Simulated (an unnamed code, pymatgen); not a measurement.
**An unknown phase: cell and symmetry from its lines**

Radiation: neutrons of λ = 2.52 Å. One phase. Its formula is ZnGe3P4.

The pattern is calculated, not measured: kinematic powder neutron diffraction, constant wavelength, bound coherent scattering lengths of natural elements, Lorentz factor 1/(sin² θ cos θ), nuclear scattering alone (pymatgen; no thermal factor). Listed are lines of intensity 2 or more between 0° and 110°.

| 2θ (°) | I |
| --- | --- |
| 46.750 | 100.0 |
| 51.048 | 3.0 |
| 75.088 | 47.3 |
| 83.564 | 84.2 |
| 93.295 | 79.6 |
| 105.025 | 2.7 |

**Task.** Index the lines, give the cell and say what the absences tell of the space group.

A cell with tetragonal axes accounts for every line: 1/d² = (h² + k²)/a² + l²/c². Least squares over the listed lines gives 1/a² = 0.029237 and 1/c² = 0.010168 Å⁻².

```
 2θ (°)  1/d² obs  hkl  1/d² calc
 46.750   0.09915  112    0.09915
 51.048   0.11695  200    0.11695
 75.088   0.23390  220    0.23390
 83.564   0.27964  204    0.27964
 93.295   0.33304  312    0.33304
105.025   0.39659  224    0.39659
```

Cell: a = 5.8484 Å, c = 9.9170 Å; volume 339.2 Å³.

A caution: the listed lines alone also index on a primitive cell 4 times smaller. The lines that need the cell above are too weak to be listed or lie outside the range, so it follows only from the chemistry or from better data.

In the true cell: All indices obey h+k+l=2n, so the lattice is body-centred (I). The space group sets no further condition on zones or rows. Absences alone leave I4, I-4, I4/m, I422, I4mm, I-4m2, I-42m and I4/mmm; intensities must choose among them. The listed lines don't settle it: they also obey conditions that the true group lacks (for one, 0kl: l=2n; hk0: k=2n; hhl: 2h+l=4n), since the lines that break them are weak, overlapped or out of range. Groups such as I4_1/acd, I4_1cd, I4_1/amd, I4_1md, I-42d, I4cm, I-4c2 and I4/mcm, each with conditions of its own, can't be excluded from this list.

In the model, 2 formula units of ZnGe3P4 fill the cell, 21.2 Å³ a site, density 3.99 g/cm³.

The pattern was computed from this structure, ZnGe3P4, I-42m (no. 121):

| site | atom | x | y | z |
| --- | --- | --- | --- | --- |
| 4d | Ge | 0 | 1/2 | 1/4 |
| 2b | Ge | 1/2 | 1/2 | 0 |
| 2a | Zn | 0 | 0 | 0 |
| 8i | P | 0.2518 | 0.2518 | 0.1265 |

The structure is made up (other elements in a known structure type) and was relaxed with DFT (PBE) in that symmetry; it need not be stable.

What the underlying runs cost (ZnGe3P4), all on 4 threads of AMD EPYC 7R13 (Zen 3), shared host:

| program | run | level | atoms | k-mesh | cutoff | wall time |
| --- | --- | --- | --- | --- | --- | --- |
| pymatgen | neutron powder pattern | – | – | – | – | 2.2 s |
| unnamed code | cell relaxation | PBE | 8 | 7×7×7 | 420 eV | 1.8 min |

[Logs are printed without paths, hosts, clocks, repeated set-up lines and the standing remarks that a program may print on its own settings, such as how far it seeks lower states.]

[A formula made up here can match a known compound.]
